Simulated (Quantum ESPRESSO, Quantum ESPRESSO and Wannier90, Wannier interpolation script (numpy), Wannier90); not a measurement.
# 1T OsCl2 monolayer: spin Hall conductivity from Wannier functions

Aim: the intrinsic spin Hall conductivity of 1T OsCl2 monolayer and its change with filling.

Program: Quantum ESPRESSO and Wannier90. Level of theory: PBE, plane waves, spinors with spin–orbit coupling; Wannier interpolation. Results are calculated unless marked as measured.

## Step 1: Starting point

The cell holds 3 atoms: 1 Os and 2 Cl. Its edges and angles: a = 3.375 Å, b = 3.375 Å, c = 15.840 Å, α = 90.0°, β = 90.0°, γ = 120.0°. own sheet built from covalent radii, 13 A of vacuum; start for a relaxation. Vacuum lies along c.

 

## Step 2: Coarse relaxation

The built sheet is only a guess, so atoms and in-plane cell are relaxed first, cheaply: no spin–orbit coupling and a coarse mesh. The height of the cell is held.

Input file relax.in:

```
&control
  calculation = 'vc-relax', prefix = 'w', outdir = './tmp', pseudo_dir = './pseudo', forc_conv_thr = 2e-03, etot_conv_thr = 1e-5, nstep = 45
/
&system
  ibrav = 0, nat = 3, ntyp = 2
  ecutwfc = 67
  occupations = 'smearing', smearing = 'fd', degauss = 0.003675
  nspin = 2
  starting_magnetization(1) = 0.188
/
&electrons
  conv_thr = 1e-09, mixing_beta = 0.4, electron_maxstep = 100
/
&ions
/
&cell
  cell_dofree = '2Dxy', press_conv_thr = 2.0
/
CELL_PARAMETERS angstrom
 3.3751200000 0.0000000000 0.0000000000
 -1.6875600000 2.9229400000 0.0000000000
 0.0000000000 0.0000000000 15.8400000000
ATOMIC_SPECIES
 Os 1.0 Os.upf
 Cl 1.0 Cl.upf
ATOMIC_POSITIONS crystal
 Os 0.0000000000 0.0000000000 0.5000000000
 Cl 0.3333333300 0.6666666700 0.5896111500
 Cl 0.6666666700 0.3333333300 0.4103888500
K_POINTS automatic
 6 6 1 0 0 0
```

The run is started by

```
OMP_NUM_THREADS=1 mpirun -n 4 pw.x -nk 4 -in relax.in > relax.out
```

The program printed:

```text
[excerpt: banner, timings and solver notes left out]
Program PWSCF v.7.5 starts
     bravais-lattice index     =            0
     lattice parameter (alat)  =       6.3781  a.u.
     unit-cell volume          =    1054.5348 (a.u.)^3
     number of atoms/cell      =            3
     number of atomic types    =            2
     number of electrons       =        30.00
     number of Kohn-Sham states=           19
[...]
Called by *egterg:
     Called by h_psi:
                                        0.00s GPU  (    1789 calls)
     General routines
     Parallel routines
=------------------------------------------------------------------------------=
   JOB DONE.
=------------------------------------------------------------------------------=
=------------------------------------------------------------------------------=
   JOB DONE.
=------------------------------------------------------------------------------=
[key lines of the parts left out:]
!    total energy              =    -267.93275223 Ry
total magnetization       =    -0.00 Bohr mag/cell
the Fermi energy is     1.0125 ev
convergence has been achieved in  12 iterations
```

Run time: 2.5 min. Hardware: 4 MPI ranks of Arm Neoverse V2, shared host.

Over 10 geometries the lattice constant goes from 3.375 to 3.635 Å and the thickness between the outer atoms from 2.84 to 2.34 Å; the total force ends at 0.018 eV/Å.

## Step 3: Relaxation

A finer mesh and a tighter force limit carry the relaxation on; a new start also renews the basis for the changed cell.

Input file relax.in:

```
&control
  calculation = 'vc-relax', prefix = 'w', outdir = './tmp', pseudo_dir = './pseudo', forc_conv_thr = 4e-04, etot_conv_thr = 1e-5, nstep = 45
/
&system
  ibrav = 0, nat = 3, ntyp = 2
  ecutwfc = 67
  occupations = 'smearing', smearing = 'fd', degauss = 0.003675
  nspin = 2
  starting_magnetization(1) = 0.188
/
&electrons
  conv_thr = 1e-09, mixing_beta = 0.4, electron_maxstep = 100
/
&ions
/
&cell
  cell_dofree = '2Dxy', press_conv_thr = 0.5
/
CELL_PARAMETERS angstrom
 3.6345222093 0.0000000000 0.0000000000
 -1.8172611047 3.1475885639 0.0000000000
 0.0000000000 0.0000000000 15.8400000000
ATOMIC_SPECIES
 Os 1.0 Os.upf
 Cl 1.0 Cl.upf
ATOMIC_POSITIONS crystal
 Os -0.0000000000 0.0000000000 0.5000000000
 Cl 0.3333333333 0.6666666667 0.5738634887
 Cl 0.6666666667 0.3333333333 0.4261365113
K_POINTS automatic
 7 7 1 0 0 0
```

The program printed:

```text
[excerpt: banner, timings and solver notes left out]
[banner, memory and clock lines left out]
     bravais-lattice index     =            0
     lattice parameter (alat)  =       6.8683  a.u.
     unit-cell volume          =    1222.8609 (a.u.)^3
     number of atoms/cell      =            3
     number of atomic types    =            2
     number of electrons       =        30.00
[...]
-0.00000067  -0.00000000  -0.00000000           -0.10       -0.00       -0.00
  -0.00000000  -0.00000067  -0.00000000           -0.00       -0.10       -0.00
   0.00000000   0.00000000  -0.00000321            0.00        0.00       -0.47
     XML data file, charge density, pseudopotentials, collected wavefunctions
                                        0.00s GPU  (    1464 calls)
                                        0.00s GPU  (    1464 calls)
[key lines of the parts left out:]
!    total energy              =    -267.93289370 Ry
total magnetization       =     0.00 Bohr mag/cell
the Fermi energy is     0.9176 ev
convergence has been achieved in  13 iterations
```

Elapsed: 2.2 min, on 4 MPI ranks; 8.9 min of CPU time.

Over 9 geometries the lattice constant goes from 3.635 to 3.650 Å and the thickness between the outer atoms from 2.34 to 2.33 Å; the total force ends at 0.0052 eV/Å.

## Step 4: Self-consistent run

Anomalous and spin Hall currents need spin–orbit coupling here, so the states are spinors from the start. The run fixes the density and the energy scale for the windows of the Wannier step. With the coupling on, the direction of the moments lowers the symmetry and decides which components may be finite.

Starting order: parallel moments, majority spin along (0.00, 0.00, 1.00).

Input file scf.in:

```
&control
  calculation = 'scf', prefix = 'w', outdir = './tmp', pseudo_dir = './pseudo'
/
&system
  ibrav = 0, nat = 3, ntyp = 2
  ecutwfc = 63
  occupations = 'smearing', smearing = 'fd', degauss = 0.003675
  nbnd = 39
  noncolin = .true., lspinorb = .true.
  starting_magnetization(1) = 0.188, angle1(1) = 0.0000, angle2(1) = 0.0000
/
&electrons
  conv_thr = 1e-09, mixing_beta = 0.7, mixing_mode = 'plain', electron_maxstep = 100
/
CELL_PARAMETERS angstrom
 3.65023788 0.00000000 0.00000000
 -1.82511894 3.16119874 0.00000000
 0.00000000 0.00000000 15.84000000
ATOMIC_SPECIES
 Os 1.0 Os.upf
 Cl 1.0 Cl.upf
ATOMIC_POSITIONS crystal
 Os -0.00000000 -0.00000000 0.50000000
 Cl 0.33333333 0.66666667 0.57347765
 Cl 0.66666667 0.33333333 0.42652235
K_POINTS automatic
 9 9 1 0 0 0
```

The run is started by

```
OMP_NUM_THREADS=1 mpirun -n 4 pw.x -nk 4 -in scf.in > scf.out
```

The program printed:

```text
[excerpt: banner, timings and solver notes left out]
[banner, memory and clock lines left out]
     bravais-lattice index     =            0
     lattice parameter (alat)  =       6.8979  a.u.
     unit-cell volume          =    1233.4591 (a.u.)^3
     number of atoms/cell      =            3
     number of atomic types    =            2
     number of electrons       =        30.00
     number of Kohn-Sham states=           39
     kinetic-energy cutoff     =      63.0000  Ry
     charge density cutoff     =     252.0000  Ry
     scf convergence threshold =      1.0E-09
     mixing beta               =       0.7000
     number of iterations used =            8  plain     mixing
     Exchange-correlation= PBE
                           (   1   4   3   4   0   0   0)
     Noncollinear calculation with spin-orbit
     celldm(1)=   6.897950  celldm(2)=   0.000000  celldm(3)=   0.000000
     celldm(4)=   0.000000  celldm(5)=   0.000000  celldm(6)=   0.000000
     crystal axes: (cart. coord. in units of alat)
               a(1) = (   1.000000   0.000000   0.000000 )
               a(2) = (  -0.500000   0.866025   0.000000 )
               a(3) = (   0.000000   0.000000   4.339443 )
     reciprocal axes: (cart. coord. in units 2 pi/alat)
               b(1) = (  1.000000  0.577350 -0.000000 )
               b(2) = (  0.000000  1.154701  0.000000 )
               b(3) = (  0.000000 -0.000000  0.230444 )
     PseudoPot. # 1 for Os read from file:
     ./pseudo/Os.upf
     Pseudo is Norm-conserving + core correction, Zval = 16.0
     Generated using ONCVPSP code by D. R. Hamann
     PseudoPot. # 2 for Cl read from file:
     ./pseudo/Cl.upf
     Pseudo is Norm-conserving + core correction, Zval =  7.0
     Generated using ONCVPSP code by D. R. Hamann
     atomic species   valence    mass     pseudopotential
     Os               16.00     1.00000     Os( 1.00)
     Cl                7.00     1.00000     Cl( 1.00)
     12 Sym. Ops., with inversion, found
   Cartesian axes
     site n.     atom                  positions (alat units)
         1        Os     tau(   1) = (   0.0000000   0.0000000   2.1697216  )
         2        Cl     tau(   2) = (  -0.0000000   0.5773503   2.4885737  )
         3        Cl     tau(   3) = (   0.5000000   0.2886751   1.8508695  )
     number of k points=    12  Fermi-Dirac smearing, width (Ry)=  0.0037
                       cart. coord. in units 2pi/alat
        k(    1) = (   0.0000000   0.0000000   0.0000000), wk =   0.0123457
[... cut ...]
    -0.9585  -0.9584  -0.5632  -0.5631   0.1991   0.1991   1.7415   1.7417
     2.0109   2.0110   5.1924   5.1925   5.2305   5.2306   5.7794
          k = 0.1111 0.4491 0.0000 ( 10405 PWs)   bands (ev):
   -85.0093 -85.0092 -53.4582 -53.4578 -41.4276 -41.4274 -41.2683 -41.2678
   -17.0805 -17.0805 -16.7873 -16.7873  -7.5003  -7.5002  -6.5207  -6.5207
    -6.0660  -6.0659  -5.3585  -5.3584  -5.1774  -5.1774  -4.1613  -4.1613
    -0.9974  -0.9974  -0.5219  -0.5218   0.0075   0.0075   2.0250   2.0251
     2.2964   2.2966   5.0516   5.0517   5.9554   5.9555   6.4459
          k = 0.1111 0.5774 0.0000 ( 10420 PWs)   bands (ev):
   -85.0092 -85.0091 -53.4589 -53.4585 -41.4320 -41.4317 -41.2687 -41.2683
   -16.9450 -16.9450 -16.8322 -16.8321  -7.7484  -7.7483  -6.4412  -6.4412
    -5.7677  -5.7677  -5.5877  -5.5877  -5.0428  -5.0427  -4.4155  -4.4155
    -1.0416  -1.0416  -0.5599  -0.5598  -0.0803  -0.0802   2.2120   2.2122
     2.4715   2.4718   5.1316   5.1317   5.7861   5.7861   7.2462
          k = 0.2222 0.3849 0.0000 ( 10399 PWs)   bands (ev):
   -85.0093 -85.0092 -53.4581 -53.4576 -41.4265 -41.4262 -41.2685 -41.2681
   -17.1082 -17.1082 -16.7762 -16.7762  -7.1761  -7.1761  -6.6841  -6.6840
    -6.2763  -6.2763  -5.3774  -5.3774  -5.2573  -5.2573  -4.0693  -4.0693
    -0.7513  -0.7513  -0.5759  -0.5758   0.0524   0.0524   1.8250   1.8252
     2.1630   2.1633   5.6199   5.6200   5.9078   5.9079   6.1883
          k = 0.2222 0.5132 0.0000 ( 10396 PWs)   bands (ev):
   -85.0091 -85.0090 -53.4591 -53.4587 -41.4328 -41.4325 -41.2695 -41.2691
   -16.9233 -16.9233 -16.8222 -16.8222  -7.4188  -7.4187  -6.6340  -6.6340
    -6.2755  -6.2755  -5.3720  -5.3719  -5.0700  -5.0700  -4.5052  -4.5052
    -0.8759  -0.8758  -0.4891  -0.4890   0.0734   0.0734   1.9712   1.9713
     2.2907   2.2910   5.5572   5.5572   6.5342   6.5342   7.2211
          k = 0.3333 0.5774 0.0000 ( 10347 PWs)   bands (ev):
   -85.0090 -85.0089 -53.4594 -53.4590 -41.4347 -41.4344 -41.2701 -41.2696
   -16.8795 -16.8795 -16.8157 -16.8157  -7.2165  -7.2165  -6.7542  -6.7542
    -6.5903  -6.5903  -5.0430  -5.0430  -4.9753  -4.9753  -4.9056  -4.9056
    -0.9448  -0.9448  -0.3659  -0.3658   0.1725   0.1726   2.0099   2.0100
     2.1478   2.1482   5.7697   5.7697   7.3287   7.3287   7.6306
     the Fermi energy is     0.9752 ev
!    total energy              =    -268.30264958 Ry
     estimated scf accuracy    <          2.6E-10 Ry
     smearing contrib. (-TS)   =      -0.00000005 Ry
     internal energy E=F+TS    =    -268.30264953 Ry
     The total energy is F=E-TS. E is the sum of the following terms:
     one-electron contribution =    -932.04135448 Ry
     hartree contribution      =     466.75550273 Ry
     xc contribution           =     -59.40660642 Ry
     ewald contribution        =     256.38980863 Ry
     total magnetization       =     0.00     0.00     0.00 Bohr mag/cell
     absolute magnetization    =     0.00 Bohr mag/cell
     convergence has been achieved in  13 iterations
     XML data file, charge density, pseudopotentials, collected wavefunctions
                                        0.00s GPU  (     237 calls)
                                        0.00s GPU  (     237 calls)
```

Wall time 73 s (4 MPI ranks).

This step gave:

- Fermi energy: 0.9752 eV
- magnetization: 0, 0, 0 μB
- absolute magnetization: 0 μB

The spin moment in the sphere vanishes on all atoms.

The moments are lost.

## Step 5: Reference path

A path that lies mostly off the mesh serves as the test of the interpolation.

Input file bands.in:

```
&control
  calculation = 'bands', prefix = 'w', outdir = './tmp', pseudo_dir = './pseudo', verbosity = 'low'
/
&system
  ibrav = 0, nat = 3, ntyp = 2
  ecutwfc = 63
  occupations = 'smearing', smearing = 'fd', degauss = 0.003675
  nbnd = 39
  noncolin = .true., lspinorb = .true.
  starting_magnetization(1) = 0.188, angle1(1) = 0.0000, angle2(1) = 0.0000
/
&electrons
  conv_thr = 1e-09, mixing_beta = 0.7, mixing_mode = 'plain', electron_maxstep = 100, diago_full_acc = .true.
/
CELL_PARAMETERS angstrom
 3.65023788 0.00000000 0.00000000
 -1.82511894 3.16119874 0.00000000
 0.00000000 0.00000000 15.84000000
ATOMIC_SPECIES
 Os 1.0 Os.upf
 Cl 1.0 Cl.upf
ATOMIC_POSITIONS crystal
 Os -0.00000000 -0.00000000 0.50000000
 Cl 0.33333333 0.66666667 0.57347765
 Cl 0.66666667 0.33333333 0.42652235
K_POINTS crystal_b
4
 0.00000000 0.00000000 0.00000000 10
 0.50000000 0.00000000 0.00000000 10
 0.33333333 0.33333333 0.00000000 10
 0.00000000 0.00000000 0.00000000 10
```

The run is started by

```
OMP_NUM_THREADS=1 mpirun -n 4 pw.x -nk 4 -in bands.in > bands.out
```

The program printed:

```text
[excerpt: banner, timings and solver notes left out]
[banner, memory and clock lines left out]
     bravais-lattice index     =            0
     lattice parameter (alat)  =       6.8979  a.u.
     unit-cell volume          =    1233.4591 (a.u.)^3
     number of atoms/cell      =            3
     number of atomic types    =            2
     number of electrons       =        30.00
     number of Kohn-Sham states=           39
     kinetic-energy cutoff     =      63.0000  Ry
     charge density cutoff     =     252.0000  Ry
     Exchange-correlation= PBE
[...]
The potential is recalculated from file :
     ./tmp/w.save/charge-density
     Starting wfcs are   36 randomized atomic wfcs +    3 random wfcs
     Band Structure Calculation
MPI_ABORT was invoked on rank 3 in communicator MPI_COMM_WORLD
  Errorcode: 149
NOTE: invoking MPI_ABORT causes Open MPI to kill all MPI processes.
You may or may not see output from other processes, depending on
exactly when Open MPI kills them.
"abort". This may have caused other processes in the application to be
terminated by signals sent by prterun (as reported here).
"abort". This may have caused other processes in the application to be
terminated by signals sent by prterun (as reported here).
```

Elapsed: 17 s, on 4 MPI ranks.

The run ended with an error.

## Step 6: States on the Wannier mesh

This interface needs every point of a uniform mesh, without symmetry, and many empty states for the outer window.

Input file nscf.in:

```
&control
  calculation = 'nscf', prefix = 'w', outdir = './tmp', pseudo_dir = './pseudo', verbosity = 'low'
/
&system
  ibrav = 0, nat = 3, ntyp = 2
  ecutwfc = 63
  occupations = 'smearing', smearing = 'fd', degauss = 0.003675
  nbnd = 102
  noncolin = .true., lspinorb = .true.
  starting_magnetization(1) = 0.188, angle1(1) = 0.0000, angle2(1) = 0.0000
  nosym = .true., noinv = .true.
/
&electrons
  conv_thr = 1e-09, mixing_beta = 0.7, mixing_mode = 'plain', electron_maxstep = 100, diago_full_acc = .true.
/
CELL_PARAMETERS angstrom
 3.65023788 0.00000000 0.00000000
 -1.82511894 3.16119874 0.00000000
 0.00000000 0.00000000 15.84000000
ATOMIC_SPECIES
 Os 1.0 Os.upf
 Cl 1.0 Cl.upf
ATOMIC_POSITIONS crystal
 Os -0.00000000 -0.00000000 0.50000000
 Cl 0.33333333 0.66666667 0.57347765
 Cl 0.66666667 0.33333333 0.42652235
K_POINTS crystal
16
 0.0000000000 0.0000000000 0.0000000000 0.06250000
 0.0000000000 0.2500000000 0.0000000000 0.06250000
 0.0000000000 0.5000000000 0.0000000000 0.06250000
 ... (the rest of the uniform mesh)
```

The run is started by

```
OMP_NUM_THREADS=1 mpirun -n 4 pw.x -nk 4 -in nscf.in > nscf.out
```

The program printed:

```text
[excerpt: banner, timings and solver notes left out]
[banner, memory and clock lines left out]
     bravais-lattice index     =            0
     lattice parameter (alat)  =       6.8979  a.u.
     unit-cell volume          =    1233.4591 (a.u.)^3
     number of atoms/cell      =            3
     number of atomic types    =            2
     number of electrons       =        30.00
     number of Kohn-Sham states=          102
     kinetic-energy cutoff     =      63.0000  Ry
     charge density cutoff     =     252.0000  Ry
[...]
12.3111  12.3111  12.3399  12.3399  12.6902  12.6902  12.7756  12.7756
    13.8009  13.8009  14.0181  14.0182  14.3191  14.3191  14.7690  14.7690
    15.1666  15.1666  15.6138  15.6139  16.0571  16.0571  16.2318  16.2318
    16.5708  16.5708  17.6162  17.6162  18.5635  18.5635  18.7253  18.7253
    19.0780  19.0780  19.5579  19.5579  20.0571  20.0572
     the Fermi energy is     0.9588 ev
     (compare with:     0.9752 eV, computed in scf)
     XML data file, pseudopotentials, collected wavefunctions
                                        0.00s GPU  (     265 calls)
                                        0.00s GPU  (     265 calls)
```

Elapsed: 3.8 min, on 4 MPI ranks.

## Step 7: Overlaps, projections and spin matrices

Overlaps between neighbouring points give spreads and the position operator; the spin matrices serve the spin current.

Input file pw2wan.in:

```
&inputpp
  outdir = './tmp', prefix = 'w', seedname = 'w'
  write_mmn = .true., write_amn = .true., write_spn = .true., spn_formatted = .true.
/
```

The run is started by

```
OMP_NUM_THREADS=1 mpirun -n 4 pw2wannier90.x -in pw2wan.in > pw2wannier90.out
```

The program printed:

```text
[excerpt: banner, timings and solver notes left out]
[banner, memory and clock lines left out]
     Reading nscf_save data
     ./tmp/w.save/
     IMPORTANT: XC functional enforced from input :
     Exchange-correlation= PBE
                           (   1   4   3   4   0   0   0)
     Any further DFT definition will be discarded
     Please, verify this is what you really want
     Reading collected, re-writing distributed wavefunctions
      Spin CASE ( non-collinear )
  Wannier mode is: standalone
  -----------------
  *** Reading nnkp
  -----------------
[...]
0.000000    0.000000    2.169722  2  1  1    1.000000
[... cut ...]
  *** Compute  A projections
  Number of local k points =       16
  AMN calculated
  ---------------
  *** Compute  M
  ---------------
  Number of local k points =       16
  MMN calculated
  ------------------
  *** Compute  Spin
  ------------------
  Number of local k points =       16
  SPIN calculated
  *** Orbital terms are not computed
  *** SHC terms are not computed
  ----------------
  *** Write bands
  ----------------
  *** Plot info is not printed
  *** Parity info is not printed
  ------------
  *** Stop pp
  ------------
     Internal routines:
     Internal routines:
```

Run time: 27 s. Hardware: 4 MPI ranks; 1.8 min of CPU time.

(Part 1 of 2 ends here.)

[Logs and program files are shortened in this print: banners, set-up blocks, solver, clock and traceback lines can be left out without a mark of their own.]

[Logs are printed without paths, hosts, clocks, repeated set-up lines and the standing remarks that a program may print on its own settings, such as how far it seeks lower states.]

[Hosts, paths, dates, database ids (printed as entryN), source tags and the programs' standing remarks are cut or masked in the printed files.]

[Where a cell is said to come from a database of computed structures, the database is the Materials Project.]

[Lattice constants of own cells that a recipe calls measured were typed without a cited source.]
